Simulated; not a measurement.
**AlGaP2 (zincblende [001] superlattice) (P-4m2): converging the G0W0 gap**

How do accuracy and time trade against each other in G0W0 on AlGaP2 (zincblende [001] superlattice) (P-4m2)?

Program: an electronic-structure code. Level of theory: G0W0 on LDA, plane waves, PAW. Results are calculated unless marked as measured.

The structure was built from a prototype and need not be the compound's stable phase.

### Step 1. The structure

It takes space group P-4m2 (No. 115, tetragonal). The conventional cell has a = 3.831 Å, b = 3.831 Å, c = 10.812 Å, α = 90.00°, β = 90.00°, γ = 90.00°. Nearest to Ga lie 4 P at 2.34 Å. Nearest to P lie 4 Ga at 2.34 Å. P has 2 Ga at 2.34 Å and 2 Al at 2.35 Å nearest. Nearest to Al lie 4 P at 2.35 Å. P has 4 Al at 2.35 Å nearest. It derives from GaP. Farther neighbours are not listed.

The structure was relaxed with LDA. The runs that relaxed it are not among those shown. The default PAW set here is soft_2. Its files were made with PBE.

### Step 2. 119 empty bands, screening to 48 eV

Now the one-shot GW correction: screening in the RPA, then the self-energy of the levels asked for.

Contents of input.yaml:

```yaml
crystal:
  lattice:
    - [3.830688335, 0.0, 0.0]
    - [0.0, 3.8306877183, 0.0]
    - [0.0, 0.0, 10.8117219548]
  atoms:
    - { symbol: Ga, position: [0.0, 0.0, 0.063424215] }
    - { symbol: P, position: [0.5, 0.0, 0.1874828193] }
    - { symbol: Ga, position: [0.5, 0.5, 0.3115414395] }
    - { symbol: P, position: [0.0, 0.5, 0.4360864885] }
    - { symbol: Al, position: [0.0, 0.0, 0.5615949064] }
    - { symbol: P, position: [0.5, 0.0, 0.6874827662] }
    - { symbol: Al, position: [0.5, 0.5, 0.813370676] }
    - { symbol: P, position: [0.0, 0.5, 0.9388790931] }
kpoints:
  mp_grid: { grid: [4, 4, 2] }
hamiltonian:
  xc: lda
scf:
  occupations: { method: fixed }
gw:
  n_empty_bands: 119
  ecut_chi: 48
  qp_bands: [v2, c2]
  qp_kpoints: band_edges
  screening: { model: contour_deformation }
```

Command:

```sh
dft run input.yaml --threads 3 --pin off --max-ram 92160MiB --backend cuda --events-out ev --progress --plain --runs-dir out --devices 1 --max-vram 13GiB  # rebuilt from the run's record
```

Numbers of over 12 decimals in the logs are rounded to 6 here.

The program printed:

```text
GPUs: using 1 of 1 available (devices: 1).
Engine: dft, x86_64-unknown-linux-gnu
Pseudopotentials: kind: paw
Pseudopotential: Ga, paw, valence charge 13, recommended cutoff 420 eV (normal), Ga.paw
Pseudopotential: P, paw, valence charge 5, recommended cutoff 420 eV (normal), P.paw
Pseudopotential: Al, paw, valence charge 3, recommended cutoff 420 eV (normal), Al.paw
Functional definition: SPW92
  exchange = slater_x
  correlation = pw_c
device memory: the entry about to start is reckoned to put 1.7 GiB on a device that reports 50.4 GiB free (of which the cap on the GPU budget leaves the run 13.0 GiB)
GPU FFT provider: cuFFT
GPU libraries: cuBLAS 13.8.2, cuFFT 12.4.0, cuSOLVER 12.3.4
Crystal: 8 atoms, lattice volume = 158.653 Å³
Basis set: ecut = 420 eV, 3061 PW (Γ)
Bands: 34, of which v1, the nominal top of the filled ones, is band 26 counted from 1 (25 counted from 0)
Symmetry: 8 space group operations
Space group: P-4m2 (ITA 115), of the structure as read, at distance tolerance 5.4e-5 Å
k-points: 12 of 32
Non-local potential: Ga, projectors of the file, l = 0: 2, l = 1: 2, l = 2: 3, l = 3: 1
Non-local potential: P, projectors of the file, l = 0: 2, l = 1: 2, l = 2: 2
Non-local potential: Al, projectors of the file, l = 0: 2, l = 1: 2, l = 2: 1
PAW form: soft (Blöchl's): semilocal exchange-correlation on the pseudo side does not see the compensation charge
PAW frozen core: Ga, regenerated for the run's functional, and the local potential with it (the file was generated under x = pbe(κ = 0.804, μ = 0.219515), c = pbe(β = 0.066725))
PAW frozen core: P, regenerated for the run's functional, and the local potential with it (the file was generated under x = pbe(κ = 0.804, μ = 0.219515), c = pbe(β = 0.066725))
PAW frozen core: Al, regenerated for the run's functional, and the local potential with it (the file was generated under x = pbe(κ = 0.804, μ = 0.219515), c = pbe(β = 0.066725))
PAW one-centre angular grid: Ga, 590 points (default); XC on 64 Gauss nodes
PAW one-centre angular grid: P, 110 points (default); XC on 64 Gauss nodes
PAW one-centre angular grid: Al, 110 points (default); XC on 64 Gauss nodes
Initial density: superposition of atomic densities (neutral atoms: chi_scale 0, normalization atom), corrected by the library's trained network
Initial wavefunctions: pseudopotential atomic-orbital guess
GPU buffer pool allocated for 54675 grid points (all kernels)
GPU transforms: local potential and band sums: pruned to the plane-wave sphere, on 25×25×75
Functional: x = slater, c = lda
SCF iter   1: F=—  HF=-11347.438099 eV  |F-HF|=—  |Δ(HF+E_count)|=         —  Δρ=5.28e-3  dr2=4.80e-2  ethr=1.77e-3  ⟨swp⟩=6.1  Hψ=1669  notcnv=0  defer=63
preconditioner: auto → Resta (q_TF=auto, 2.265 Å⁻¹)  ε∞=4.0  [insulator: Δε(μ)=1.347 eV  Ē_g=12.359 eV  n_scr=26 (ndim 8)  ℏωp=21.3 eV  f_vac=0.000  ε∞_Penn≈4.0]
SCF iter   2: F=—  HF=-11347.427419 eV  |F-HF|=—  |Δ(HF+E_count)|=   1.07e-2  Δρ=2.62e-3  dr2=8.97e-3  ethr=9.22e-5  ⟨swp⟩=2.6  Hψ=641  notcnv=0  defer=72
SCF iter   3: F=—  HF=-11347.425168 eV  |F-HF|=—  |Δ(HF+E_count)|=   2.25e-3  Δρ=5.63e-4  dr2=6.04e-4  ethr=1.72e-5  ⟨swp⟩=2.5  Hψ=547  notcnv=0  defer=72
SCF iter   4: F=—  HF=-11347.425097 eV  |F-HF|=—  |Δ(HF+E_count)|=   7.09e-5  Δρ=1.59e-4  dr2=4.33e-5  ethr=1.16e-6  ⟨swp⟩=2.2  Hψ=694  notcnv=0  defer=71
SCF iter   5: F=—  HF=-11347.425096 eV  |F-HF|=—  |Δ(HF+E_count)|=   1.26e-6  Δρ=6.58e-5  dr2=7.52e-6  ethr=8.32e-8  ⟨swp⟩=2.2  Hψ=685  notcnv=0  defer=68
SCF iter   6: F=—  HF=-11347.425092 eV  |F-HF|=—  |Δ(HF+E_count)|=   3.72e-6  Δρ=2.24e-5  dr2=9.19e-7  ethr=1.45e-8  ⟨swp⟩=2.0  Hψ=677  notcnv=0  defer=68
SCF iter   7: F=-11347.425092 eV  HF=-11347.425092 eV  |F-HF|=9.67e-9  |Δ(HF+E_count)|=   7.52e-8  Δρ=5.63e-6  dr2=6.23e-8  ethr=1.92e-10  ⟨swp⟩=11.8  Hψ=2214  notcnv=0
SCF 1 converged in 7 iterations: F = -11347.425092 eV  dr2 = 6.23e-8
  greatest PAW one-centre occupation: 0.994 electrons in one spin orbital (limit 2), on the Ga atom at site 2 (counted from 0), in its partial waves of l = 2
device memory: the entry about to start is reckoned to put 2.5 GiB on a device that reports 50.4 GiB free (of which the cap on the GPU budget leaves the run 13.0 GiB)
NSCF: frozen V_eff on 12 k-points
the band table was solved once the SCF had ended and its energy, with any forces and stress, was formed, with the checks that follow a solve (1735 applications of the Hamiltonian). They found nothing against the state; the energy, forces and stress were not computed again (output.eigenvalues in the input reference)
device memory: the entry about to start is reckoned to put 4.2 GiB on a device that reports 50.4 GiB free (of which the cap on the GPU budget leaves the run 13.0 GiB)
NSCF: frozen V_eff on 12 k-points
G₀W₀ screening: q 1/12
[... further progress lines ...]
SCF converged after 7 iterations
Free energy (F): -11347.425092 eV
Harris-Foulkes:  -11347.425092 eV  (|F-HF|=9.67e-9)
Internal energy: -11347.425092 eV  (E = F + TS)
E sigma→0 (E₀):  -11347.425092 eV
Fermi energy:    6.134402 eV
--- Per-component energies (eV) ---
  E_band       = -126.542758
  E_kinetic    = 564.976007
  E_local      = -5988.888754  (includes V_loc(G=0)·N_el)
  E_nonlocal   = 1017.966854
  E_hartree    = 2785.595884
  E_xc         = -463.119238
  E_vxc        = -422.002946  (∫ρ·V_xc dr)
  E_paw        = -6873.320345  (= ΣΔE_a)
  E_vpaw       = -869.792336  (= ΣTr[D̂ρ^β])
  E_aug_tail   = -0.000233  (compensation charges beyond the density's cutoff)
  E_ewald      = -2394.673065
  E_core_change = 4.037799  (= ΣΔE_core)
  E_smearing   = -0.000000  (= −TS)
  E_closure    = -0.000000  (closes the sum)
  Σ components = -11347.425092   (vs F -11347.425092, Δ=0.00e0)
--- Band table (eV; the first three rows and the last of 12) ---
  k-point 0: bands = [... 22 lower, 4.5791, 6.1280, 6.1344, 6.1344, 7.5133, 8.0054, 8.2549, 8.5619, ... 4 higher]
  k-point 1: bands = [... 22 lower, 5.3908, 5.3908, 5.6838, 5.6838, 7.6060, 7.9235, 8.5226, 8.5894, ... 4 higher]
  k-point 2: bands = [... 22 lower, 4.8235, 4.8398, 4.9378, 5.9174, 8.2333, 9.0199, 9.1470, 9.8506, ... 4 higher]
  k-point 11: bands = [... 22 lower, 3.1491, 3.1774, 3.2399, 3.2948, 8.3523, 8.6394, 8.7292, 9.0211, ... 4 higher]
--- G₀W₀: contour deformation, 6 samples at zero and on the imaginary axis and 1 off it, 32 q-points, 119 empty bands' worth ---
  eigenvalues of the whole cell's RPA ε∞ on this k-mesh (on a slab, of 1 + 4πα/V) = 10.1430, 12.1302, 12.1302; static W/v taken at q = 0 is 0.085029
  bands read: the sum over 145 bands ends inside a degenerate multiplet in 3 slots, whose members it reads at an even weight; the widest, k=1: bands 145 to 146 (counted from 1) at 1/2 each
  gw.qp_kpoints: band_edges: 9 of 12 stored k-points solved, in 1 pass; an edge of the gap read off the rows below is read off those points alone
    valence top: of the k-points left out ik 5 came nearest to being solved in a further pass, in band 26 (counted from 1, as in the quasiparticle table): it holds the edge there only if its correction is more favourable than any solved in that band by at least 1.008 eV; those differ by 0.244 eV
    conduction bottom: of the k-points left out ik 5 came nearest to being solved in a further pass, in band 27 (counted from 1, as in the quasiparticle table): it holds the edge there only if its correction is more favourable than any solved in that band by at least 1.343 eV; those differ by 0.420 eV
    ik  band        ε_KS         Σx   Σc(E_QP)       V_xc       Z   E_QP_lin       E_QP  E_QP is
     0    25      6.1344   -16.7455     1.8344   -14.9746  0.7701     6.1979     6.1979  root
     0    26      6.1344   -16.7455     1.8344   -14.9746  0.7701     6.1979     6.1979  root
     0    27      7.5133    -6.0205    -3.6271   -10.1603  0.7909     8.0289     8.0260  root
     0    28      8.0054    -7.2964    -3.6871   -11.7180  0.7868     8.7461     8.7399  root
     1    25      5.6838   -16.5803     1.8982   -14.7081  0.7674     5.7098     5.7099  root
     1    26      5.6838   -16.5803     1.8982   -14.7081  0.7674     5.7098     5.7099  root
     1    27      7.6060    -6.3093    -3.6274   -10.5382  0.7883     8.2115     8.2075  root
     1    28      7.9235    -6.9200    -3.6241   -11.1555  0.7904     8.5391     8.5349  root
     2    25      4.9378   -15.8533     1.9283   -13.9323  0.7635     4.9451     4.9451  root
     2    26      5.9174   -16.7192     1.9174   -14.8582  0.7684     5.9738     5.9738  root
     2    27      8.2333    -6.6154    -3.7548   -11.0191  0.7870     8.8872     8.8821  root
     2    28      9.0199    -8.8424    -3.7847   -13.5712  0.7788     9.9761     9.9640  root
     3    25      5.5980   -16.3549     1.8362   -14.5715  0.7683     5.6508     5.6508  root
     3    26      5.6546   -16.7321     1.9613   -14.8070  0.7670     5.6909     5.6909  root
     3    27      8.3883    -7.9516    -3.7444   -12.5673  0.7841     9.2689     9.2595  root
     3    28      8.5431    -7.6993    -3.7638   -12.2545  0.7849     9.3422     9.3344  root
     4    25      5.1581   -16.2597     2.0227   -14.2539  0.7642     5.1749     5.1749  root
     4    26      5.1670   -16.2834     2.0169   -14.2843  0.7642     5.1848     5.1848  root
     4    27      8.1968    -8.7508    -3.6507   -13.3263  0.7850     9.1317     9.1217  root
     4    28      8.2319    -8.7211    -3.6504   -13.2896  0.7850     9.1598     9.1499  root
     6    25      5.0686   -16.1796     2.0407   -14.1452  0.7633     5.0749     5.0749  root
     6    26      5.0783   -16.2093     2.0410   -14.1749  0.7633     5.0850     5.0850  root
     6    27      8.4599    -7.0418    -3.6472   -11.4263  0.7868     9.2035     9.1971  root
     6    28      9.4225    -7.0021    -3.9557   -11.7492  0.7787    10.2229    10.2140  root
[...]
10    25      3.6549   -15.8704     2.5482   -13.2129  0.7465     3.5454     3.5456  root
    10    26      3.6549   -15.8704     2.5482   -13.2129  0.7465     3.5454     3.5456  root
    10    27      7.4951    -6.0834    -3.5095   -10.0977  0.7928     8.0025     7.9999  root
    10    28      7.5430    -6.2133    -3.5179   -10.2296  0.7932     8.0440     8.0414  root
    11    25      3.2399   -15.2510     2.5446   -12.5819  0.7409     3.1152     3.1155  root
    11    26      3.2948   -15.1486     2.5649   -12.4032  0.7405     3.1138     3.1144  root
    11    27      8.3523    -6.0596    -3.6554   -10.2911  0.7849     8.9323     8.9283  root
    11    28      8.6394    -6.2537    -3.7520   -10.5601  0.7835     9.1977     9.1938  root
```

It took 11 s on 1 × NVIDIA H100 80GB HBM3 (shared by 6 runs) with 3 threads of AMD EPYC 7R13 (Zen 3), shared host; peak memory 1.2 GiB.

This step gave:

```
bands summed                                 : 145
RPA ε∞ on this mesh (eigenvalues)            : 10.14, 12.13, 12.13
plane waves in the screening matrix          : 113
q-points in the mesh                         : 32
G0W0 gap on the mesh                         : 1.802 eV
k of the valence top                         : 0, 0, 0
k of the conduction bottom                   : -0.5, -0.5, 0
starting gap on the mesh                     : 1.361 eV
Z at the valence top                         : 0.7701
Z at the conduction bottom                   : 0.7928
least direct G0W0 gap on the computed points : 1.828 eV
```

The gap on the mesh goes from 1.36 eV to 1.80 eV, a correction of +0.44 eV. Between the two edge states, bare exchange in place of the xc potential would open the gap by 5.79 eV, and correlation takes back 5.34 eV.

### Step 3. 473 empty bands, screening to 120 eV

Bands and screening cutoff are moved together, since each hides the error of the other.

Edit input.yaml of step 2 so:

```diff
@@ -21,4 +21,4 @@
 gw:
-  n_empty_bands: 119
-  ecut_chi: 48
+  n_empty_bands: 473
+  ecut_chi: 120.0
   qp_bands: [v2, c2]
```

The program printed:

```text
GPUs: using 1 of 1 available (devices: 1).
[...]
GPU FFT provider: cuFFT
GPU libraries: cuBLAS 13.8.2, cuFFT 12.4.0, cuSOLVER 12.3.4
Crystal: 8 atoms, lattice volume = 158.653 Å³
Basis set: ecut = 420 eV, 3061 PW (Γ)
Bands: 34, of which v1, the nominal top of the filled ones, is band 26 counted from 1 (25 counted from 0)
[... 1 set-up line as in the run before ...]
[...]
k-points: 12 of 32
[...]
GPU buffer pool allocated for 54675 grid points (all kernels)
[...]
SCF iter   1: F=—  HF=-11347.438099 eV  |F-HF|=—  |Δ(HF+E_count)|=         —  Δρ=5.28e-3  dr2=4.80e-2  ethr=1.77e-3  ⟨swp⟩=6.1  Hψ=1669  notcnv=0  defer=63
[...]
SCF iter   7: F=-11347.425092 eV  HF=-11347.425092 eV  |F-HF|=9.67e-9  |Δ(HF+E_count)|=   7.52e-8  Δρ=5.63e-6  dr2=6.23e-8  ethr=1.92e-10  ⟨swp⟩=11.8  Hψ=2214  notcnv=0
SCF 1 converged in 7 iterations: F = -11347.425092 eV  dr2 = 6.23e-8
[...]
NSCF: frozen V_eff on 12 k-points
[...]
G₀W₀ screening: q 1/12
[... further progress lines ...]
SCF converged after 7 iterations
Free energy (F): -11347.425092 eV
[...]
Internal energy: -11347.425092 eV  (E = F + TS)
E sigma→0 (E₀):  -11347.425092 eV
Fermi energy:    6.134402 eV
[...]
--- Band table (eV; the first three rows and the last of 12) ---
  k-point 0: bands = [... 22 lower, 4.5791, 6.1280, 6.1344, 6.1344, 7.5133, 8.0054, 8.2549, 8.5619, ... 4 higher]
  k-point 1: bands = [... 22 lower, 5.3908, 5.3908, 5.6838, 5.6838, 7.6060, 7.9235, 8.5226, 8.5894, ... 4 higher]
  k-point 2: bands = [... 22 lower, 4.8235, 4.8398, 4.9378, 5.9174, 8.2333, 9.0199, 9.1470, 9.8506, ... 4 higher]
  k-point 11: bands = [... 22 lower, 3.1491, 3.1774, 3.2399, 3.2948, 8.3523, 8.6394, 8.7292, 9.0211, ... 4 higher]
[...]
0    25      6.1344   -16.7455     1.3442   -14.9746  0.7632     5.7059     5.7077  root
     0    26      6.1344   -16.7455     1.3442   -14.9746  0.7632     5.7059     5.7077  root
     0    27      7.5133    -6.0205    -3.8699   -10.1603  0.7890     7.7841     7.7833  root
     0    28      8.0054    -7.2964    -4.0192   -11.7180  0.7841     8.4095     8.4078  root
     1    25      5.6838   -16.5803     1.4497   -14.7081  0.7614     5.2594     5.2614  root
     1    26      5.6838   -16.5803     1.4497   -14.7081  0.7614     5.2594     5.2614  root
     1    27      7.6060    -6.3093    -3.9051   -10.5382  0.7861     7.9310     7.9299  root
     1    28      7.9235    -6.9200    -3.9104   -11.1555  0.7882     8.2496     8.2485  root
[...]
11    25      3.2399   -15.2510     2.1877   -12.5819  0.7367     2.7539     2.7587  root
    11    26      3.2948   -15.1486     2.2147   -12.4032  0.7360     2.7584     2.7642  root
    11    27      8.3523    -6.0596    -3.9570   -10.2911  0.7821     8.6276     8.6267  root
    11    28      8.6394    -6.2537    -4.0276   -10.5601  0.7809     8.9191     8.9181  root
```

Wall time 28 s (1 × NVIDIA H100 80GB HBM3 (shared by 6 runs) with 3 threads); peak memory 1.9 GiB; 44 s of CPU time.

Numbers from this step:

```
bands summed                                 : 499
RPA ε∞ on this mesh (eigenvalues)            : 9.963, 11.90, 11.90
plane waves in the screening matrix          : 479
q-points in the mesh                         : 32
G0W0 gap on the mesh                         : 2.042 eV
k of the valence top                         : 0, 0, 0
k of the conduction bottom                   : -0.5, -0.5, 0
starting gap on the mesh                     : 1.361 eV
Z at the valence top                         : 0.7632
Z at the conduction bottom                   : 0.7908
least direct G0W0 gap on the computed points : 2.076 eV
```

Against the run with 4×4×2 mesh, 119 empty bands, screening to 48 eV, the gap moves by +0.24 eV.

### Step 4. The runs together

Times are wall times on 1 × NVIDIA H100 80GB HBM3 (shared by 6 runs) with 3 threads of AMD EPYC 7R13 (Zen 3), shared host, good to a factor of about two.

| mesh | files | frequency | bands summed | cutoff (eV) | start (eV) | G0W0 (eV) | time | host memory (GiB) |
| --- | --- | --- | --- | --- | --- | --- | --- | --- |
| 4×4×2 | default PAW | contour deformation | 145 | 48 | 1.361 | 1.802 | 11 s | 1.2 |
| 4×4×2 | default PAW | contour deformation | 499 | 120 | 1.361 | 2.042 | 28 s | 1.9 |

How the two edges are built up, in eV (the quasiparticle level is the starting level plus Σx plus Σc less Vxc):

| run | edge | start | Σx | Σc | Vxc | Z | QP |
| --- | --- | --- | --- | --- | --- | --- | --- |
| 145 bands | valence top | 6.13 | -16.75 | 1.83 | -14.97 | 0.77 | 6.20 |
| 145 bands | conduction bottom | 7.50 | -6.08 | -3.51 | -10.10 | 0.79 | 8.00 |
| 499 bands | valence top | 6.13 | -16.75 | 1.34 | -14.97 | 0.76 | 5.71 |
| 499 bands | conduction bottom | 7.50 | -6.08 | -3.76 | -10.10 | 0.79 | 7.75 |

### Step 5. Results

```yaml
145_bands_48_ev: 1.802 eV
499_bands_120_ev: 2.042 eV
estimated_limit_in_bands_and_cutoff: 2.14 eV
mesh_and_start: 4×4×2, LDA
```

A line in one over the bands through the two rungs gives 2.14 eV, +0.10 eV from the top rung; with two points alone it is an unchecked estimate. The rungs stand 0.34 eV (145 bands) and 0.10 eV (499 bands) from it. From 145 to 499 bands the gap moves by +0.24 eV while the time grows 2.5-fold. Σc changes by −0.49 eV at the valence top and −0.25 eV at the conduction bottom, so both edges matter. The 4×4×2 mesh is coarse for this cell (its supercell is 15 Å along the shortest edge). The RPA ε∞ on it, from the LDA start, is 9.96 and 11.90; such meshes misread the long-range screening, most where the gap is narrow. The many-body steps are scalar-relativistic: spin-orbit coupling is not in them.

[Paths, hosts, dates, memory and timing lines, banners, echoed tables and standing remarks are left out of the program output.]

[Logs are printed without paths, hosts, clocks, repeated set-up lines and the standing remarks that a program may print on its own settings, such as how far it seeks lower states.]

[Runs of the session that timed out or met a known fault of the program may be left out.]

[Cells called generated may have been cut or substituted from an entry of the Crystallography Open Database or the Materials Project.]

[Hosts, paths, dates, database ids (printed as entryN), source tags and the programs' standing remarks are cut or masked in the printed files.]
